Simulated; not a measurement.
# What SrHfO3 (model cell, started as cubic perovskite with Hf in the octahedra) distorts into, part 3 of 3

Aim: this structure of SrHfO3 (model cell, started as cubic perovskite with Hf in the octahedra) is to be tested for unstable modes, and one is followed downhill.

DFT PBEsol, scalar-relativistic, plane waves, PAW; PAW set soft_1.

So far. Step 5 (Energy along the mode, all amplitudes (two of the runs …): The lowest of the steps tried is at 0.45 Å, 31.3 meV/atom below the parent; the bottom of the well need not coincide with a step. Step 7 (The new phase in its own primitive cell): The largest force component left is 0.16 meV/Å and the pressure is -0.004 GPa, within the tolerances set. The cell now holds 13.51 Å³/atom. The relaxed cell has a = 5.715, c = 8.272 Å (conventional setting).

The structure was built from a prototype and need not be the compound's stable phase.

## Step 8: Modes of the new phase, k-mesh 6×6×6

A relaxed structure may still be a saddle point, so its zone-centre modes are computed. The response to a homogeneous field gives the Born charges and the dielectric tensor.

input.yaml reads:

```yaml
crystal:
  lattice:
    - [-2.8574654413, 2.8574654413, 4.136156204]
    - [2.8574654413, -2.8574654413, 4.136156204]
    - [2.8574654413, 2.8574654413, -4.136156204]
  atoms:
    - { symbol: Sr, position: [0.75, 0.25, 0.5] }
    - { symbol: Sr, position: [0.25, 0.75, 0.5] }
    - { symbol: Hf, position: [0.0, 0.0, 0.0] }
    - { symbol: Hf, position: [0.5, 0.5, 0.0] }
    - { symbol: O, position: [0.6925374224, 0.1925374224, 0.8850748448] }
    - { symbol: O, position: [0.3074625776, 0.8074625776, 0.1149251552] }
    - { symbol: O, position: [0.75, 0.75, 0.0] }
    - { symbol: O, position: [0.25, 0.25, 0.0] }
    - { symbol: O, position: [0.1925374224, 0.3074625776, 0.5] }
    - { symbol: O, position: [0.8074625776, 0.6925374224, 0.5] }
kpoints:
  mp_grid: { grid: [6, 6, 6] }
hamiltonian:
  xc: pbesol
  pseudopotentials: { kind: paw, paw: { folder: soft_1 }, xc_functional: pbe }
scf:
  occupations: { method: fixed }
output:
  eigenvalues: true
phonons:
  method: dfpt
  dielectric: true
  rigid_motions: translations
```

Started as:

```console
> dft run input.yaml --threads 4 --pin off --max-ram 16384MiB --backend cpu --events-out ev --progress --plain --runs-dir out
```

Numbers of over 12 decimals in the logs are rounded to 6 here.

The log of the run:

```text
[...]
Crystal: 10 atoms, lattice volume = 135.089 Å³
Basis set: ecut = 420 eV, 2677 PW (Γ), exchange–correlation on 80×80×80 points (8 copies of the dense FFT grid, shifted against one another)
Bands: 65, of which v1, the nominal top of the filled ones, is band 54 counted from 1 (53 counted from 0)
Symmetry: 16 space group operations
k-points: 112 of 216 (irreducible under 1 space group operation, time reversal used)
[...]
SCF iter   1: F=—  HF=-41568.319386 eV  |F-HF|=—  |Δ(HF+E_count)|=         —  Δρ=9.20e-2  dr2=9.15e0  ethr=3.10e-3  ⟨swp⟩=5.3  Hψ=25191  notcnv=0  defer=819
[...]
SCF iter  13: F=-41565.943444 eV  HF=-41565.943444 eV  |F-HF|=7.28e-11  |Δ(HF+E_count)|=    0.00e0  Δρ=2.74e-7  dr2=7.94e-11  ethr=1.00e-12  ⟨swp⟩=19.6  Hψ=58703  notcnv=0
SCF 1 converged in 13 iterations: F = -41565.943444 eV  dr2 = 7.94e-11
[...]
NSCF: frozen V_eff on 4 k-points
DFPT response loops at Γ: preconditioner auto → none (the input reference at scf.mixing.eps_inf says where Resta's filter doesn't serve); β = 0.50; Broyden in place of MSR1
SCF converged after 13 iterations
Free energy (F): -41565.943444 eV
[...]
Internal energy: -41565.943444 eV  (E = F + TS)
E sigma→0 (E₀):  -41565.943444 eV
Fermi energy:    10.374405 eV
[...]
--- Band table (eV; the first three rows and the last of 112) ---
  k-point 0: bands = [... 50 lower, 10.2581, 10.3006, 10.3744, 10.3744, 14.4677, 14.4677, 14.8708, 15.3724, ... 7 higher]
  k-point 1: bands = [... 50 lower, 10.0816, 10.2010, 10.2422, 10.3199, 14.5448, 14.9896, 15.3741, 15.9381, ... 7 higher]
  k-point 2: bands = [... 50 lower, 9.8526, 10.1047, 10.1376, 10.3413, 14.7268, 16.0045, 16.2160, 16.6506, ... 7 higher]
  k-point 111: bands = [... 50 lower, 9.5665, 10.1799, 10.3143, 10.3143, 15.2441, 16.3317, 16.3317, 16.8612, ... 7 higher]
--- Phonons (Γ-DFPT): 8 representative perturbations + reference, on 112 of 216 k-points (Σ response iterations 37) ---
  k mesh reduced under 1 symmetry operation, with k and −k counted as one. Each operation leaves every solved perturbation unchanged. A smaller set is not considered because the run solves the response to a homogeneous field
  ASR residual: 2.031e-4 → 0.000e0 eV/Å²; symmetrization residual: 1.835e-5 eV/Å²
  ASR residual per site (eV/Å²): 1.41e-4 1.41e-4 3.11e-5 3.11e-5 1.72e-4 1.72e-4 2.03e-4 2.03e-4 1.72e-4 1.72e-4
  Γ frequencies (cm⁻¹): -79.51 -79.51 0.00 0.00 0.00 97.98 97.98 130.54 130.54 137.39 144.92 176.16 176.16 202.97 202.97 215.32 226.04 249.89 259.41 259.41 260.40 380.93 380.93 407.45 527.52 527.52 558.79 593.85 601.14 816.61
  ε∞ (high-frequency dielectric tensor):
        4.436440     0.000000     0.000000
        0.000000     4.436440    -0.000000
       -0.000000    -0.000000     4.582622
  softest optical mode at Γ: -79.51 cm⁻¹; the repairs (sum rule, projections) moved no ω² at Γ by more than (3.58 cm⁻¹)²
  Born effective charges Z* (e; rows j = field, columns β = displacement):
    site 0:
         2.42397    0.00000   -0.00000
        -0.00000    2.42397    0.00000
         0.00000   -0.00000    2.74325
    site 1:
         2.42397    0.00000   -0.00000
        -0.00000    2.42397    0.00000
         0.00000   -0.00000    2.74325
    site 2:
         5.67010   -0.40012    0.00000
         0.40012    5.67010    0.00000
        -0.00000   -0.00000    5.75297
    site 3:
         5.67010    0.40012    0.00000
        -0.40012    5.67010    0.00000
        -0.00000   -0.00000    5.75297
    site 4:
        -3.14152    1.29247   -0.00000
         1.29247   -3.14152   -0.00000
         0.00000   -0.00000   -1.95747
    site 5:
        -3.14152    1.29247    0.00000
         1.29247   -3.14152   -0.00000
         0.00000   -0.00000   -1.95747
    site 6:
        -1.81103    0.00000   -0.00000
        -0.00000   -1.81103   -0.00000
         0.00000   -0.00000   -4.58128
    site 7:
        -1.81103    0.00000   -0.00000
        -0.00000   -1.81103   -0.00000
         0.00000    0.00000   -4.58128
    site 8:
        -3.14152   -1.29247    0.00000
        -1.29247   -3.14152    0.00000
         0.00000   -0.00000   -1.95747
    site 9:
        -3.14152   -1.29247   -0.00000
        -1.29247   -3.14152   -0.00000
         0.00000   -0.00000   -1.95747
  Z* charge neutrality: 7.251e-5 e pre-enforcement
  k-mesh period / interband length: 34.3 Å / 1.55 Å = 22.15 at k = (0.0000, 0.0000, 0.0000), direct gap 4.093 eV — 14 or more, which is no proof of convergence
  optical modes at Γ without the LO–TO term, one row a degenerate level:
      ω (cm⁻¹)  modes    IR ((D/Å)²/amu)
        -79.51      2             0.0000
         97.98      2            29.2797
        130.54      2             0.0000
        137.39      1             0.0000
        144.92      1             4.0886
        176.16      2            42.5003
        202.97      2             0.2542
[...]
optical modes at Γ + LO–TO along q̂ = [1.0000, 0.0000, 0.0000]:
      ω (cm⁻¹)  modes    IR ((D/Å)²/amu)
[...]
optical modes at Γ + LO–TO along q̂ = [0.0000, 1.0000, 0.0000]:
      ω (cm⁻¹)  modes    IR ((D/Å)²/amu)
[...]
optical modes at Γ + LO–TO along q̂ = [0.0000, 0.0000, 1.0000]:
      ω (cm⁻¹)  modes    IR ((D/Å)²/amu)
[...]
226.04      1             0.0000
        249.89      1             0.0000
        259.41      2            36.1247
        260.40      1             0.0000
        380.93      2             0.0000
        396.16      1            13.5851
        407.45      1             0.0000
        527.52      2            66.7756
        593.85      1             0.0000
        601.14      1             0.0000
        726.62      1            81.5211
        816.61      1             0.0000
```

Wall time 9.8 min (4 threads of Arm Neoverse V1, shared host); peak memory 3.8 GiB.

Numbers from this step:

* sum-rule residual before enforcement: 2.03e-4 eV/Å²
* miss of the charge sum rule: 7.25e-5 e
* point group: 4/mmm
* highest optical mode at the zone centre (no LO-TO term): 816.6 cm⁻¹
* lowest optical zone-centre mode: -79.51 cm⁻¹
* mean high-frequency dielectric constant: 4.485
* largest Born charge (third of the trace): 5.698 e
* top of the zone-centre spectrum with the field: 816.6 cm⁻¹

Without the LO-TO term. Patterns of degenerate modes are one choice out of their space. The modes at Γ (shares of kinetic energy by element, %) (negative means imaginary):

```tsv
mode	frequency (cm⁻¹)	symmetry	Sr %	Hf %	O %
1	-79.5	Eg	14	0	86
2	-79.5	Eg	14	0	86
3	0.0	acoustic	28	57	15
4	0.0	acoustic	28	57	15
5	0.0	acoustic	28	57	15
6	98.0	Eu	60	9	31
7	98.0	Eu	60	9	31
8	130.5	Eg	85	0	15
9	130.5	Eg	85	0	15
10	137.4	B2g	100	0	0
11	144.9	A2u	72	23	5
12	176.2	Eu	7	55	37
13	176.2	Eu	7	55	37
14	203.0	Eu	4	35	61
15	203.0	Eu	4	35	61
16	215.3	A2u	0	19	81
17	226.0	A1u	0	100	0
18	249.9	B1u	0	0	100
19	259.4	Eu	0	42	57
20	259.4	Eu	0	42	57
21	260.4	A1g	0	0	100
22	380.9	Eg	1	0	99
23	380.9	Eg	1	0	99
24	407.4	B2g	0	0	100
25	527.5	Eu	0	1	99
26	527.5	Eu	0	1	99
27	558.8	A2u	0	1	99
28	593.9	B1g	0	0	100
29	601.1	A2g	0	0	100
30	816.6	A2g	0	0	100
```

Displacements in mode 2 (-79.5 cm⁻¹), the largest set to 1:
```
Sr1 -0.22  0.03  0.00
Sr2  0.22 -0.03  0.00
Hf3  0.00  0.00  0.00
Hf4  0.00  0.00  0.00
O5   0.00  0.00  0.51
O6   0.00  0.00 -0.51
O7   1.00  0.11  0.00
O8  -1.00 -0.11  0.00
O9   0.00  0.00  0.64
O10  0.00  0.00 -0.64
```

Displacements in mode 16 (215.3 cm⁻¹), the largest set to 1:
```
Sr1  0.00  0.00 -0.01
Sr2  0.00  0.00 -0.01
Hf3  0.00  0.00 -0.21
Hf4  0.00  0.00 -0.21
O5   0.00  0.00  1.00
O6   0.00  0.00  1.00
O7   0.00  0.00  0.43
O8   0.00  0.00  0.43
O9   0.00  0.00  1.00
O10  0.00  0.00  1.00
```

Optical modes at the zone centre, without and with the macroscopic field of the longitudinal modes; each column is sorted by frequency, so a row need not hold one and the same mode. Modes with and without the field, by row:

```tsv
rank among optical modes	no field (cm⁻¹)	q along (1, 0, 0) (cm⁻¹)	q along (0, 0, 1) (cm⁻¹)
1	-79.5	-79.5	-79.5
2	-79.5	-79.5	-79.5
3	98	98	98
4	98	127.5	98
5	130.5	130.5	130.5
6	130.5	130.5	130.5
7	137.4	137.4	137.4
8	144.9	144.9	150
9	176.2	176.2	176.2
10	176.2	202.8	176.2
11	203	203	203
12	203	215.3	203
13	215.3	224	226
14	226	226	249.9
15	249.9	249.9	259.4
16	259.4	259.4	259.4
17	259.4	260.4	260.4
18	260.4	380.2	380.9
19	380.9	380.9	380.9
20	380.9	380.9	396.2
21	407.4	407.4	407.4
22	527.5	527.5	527.5
23	527.5	558.8	527.5
24	558.8	593.9	593.9
25	593.9	601.1	601.1
26	601.1	697.5	726.6
27	816.6	816.6	816.6
```

Born charge (rows field, columns displacement) (e), principal values of the symmetric part by kind of site:

```tsv
atom	atoms with these values	low	middle	high	mean
Sr1	2	2.42	2.42	2.74	2.53
Hf3	2	5.67	5.67	5.75	5.70
O5	4	-4.43	-1.96	-1.85	-2.75
O7	2	-4.58	-1.81	-1.81	-2.73
```

In full for Sr1:

```
2.42 0.00 0.00
0.00 2.42 0.00
0.00 0.00 2.74
```

High-frequency dielectric tensor:

```
4.44 0.00 0.00
0.00 4.44 0.00
0.00 0.00 4.58
```

Transverse modes; imaginary modes are left out. Infrared lines, with heights relative to the strongest:

```tsv
position (cm⁻¹)	relative intensity
98	44
130	0.0
137	0.0
145	6.1
176	64
203	0.4
215	82
226	0.0
250	0.0
259	54
260	0.0
381	0.0
407	0.0
528	100
559	54
594	0.0
601	0.0
817	0.0
```

Before it was imposed, the acoustic sum rule was missed by 2.0e-4 eV/Å² and the charge sum rule by 7.3e-5 e. Small misses are needed for a sound result but don't prove that mesh and cutoff are converged. The lowest optical mode is imaginary, 79.5i cm⁻¹, so the energy falls along it.

## Step 9: Results

| Property | Result |
| --- | --- |
| unstable mode of the parent | q = (-0.5, -0.5, -0.5), 176i cm⁻¹ |
| depth at the lowest point sampled | 31.3 meV/atom |
| largest atomic shift at that point | 0.45 Å |
| space group reached (within 0.01 Å) | I4/mcm |
| energy gained over the parent (first relaxation, on the mesh of the frozen mode) | 38.2 meV/atom |
| volume per atom, phase reached | 13.5 Å³ |
| gap on the k-mesh, phase reached | 4.09 eV |
| lowest optical zone-centre mode, phase reached | -79.5 cm⁻¹ |
| highest optical mode at the zone centre (no LO-TO term), phase reached | 817 cm⁻¹ |

What this shows: Along this mode the structure falls into I4/mcm, 38.2 meV/atom below the parent. At the parent's cell the well is 31.33 meV/atom deep on the steps tried, with its lowest point at a shift of 0.45 Å. Relaxing atoms and cell changes the gain by +6.89 meV/atom against the lowest step (energies at zero smearing). The new phase still has an imaginary mode at the zone centre of its cell, so it is a saddle point on the way to a lower structure. Of the 4 patterns followed to their end from this parent, this one ends 4.26 meV/atom above the lowest, Imma. Each path keeps the symmetry of its pattern, so a lower phase may lie along a pattern not tried. Spin-orbit coupling is left out, which can matter for the heavy elements here. The PAW files were made for PBE and serve the other functionals too. The starting cell was built on a prototype and not taken from a measurement, so the phase need not exist.

[Logs are printed without paths, hosts, clocks, repeated set-up lines and the standing remarks that a program may print on its own settings, such as how far it seeks lower states.]

[Hosts, paths, dates, database ids (printed as entryN), source tags and the programs' standing remarks are cut or masked in the printed files.]
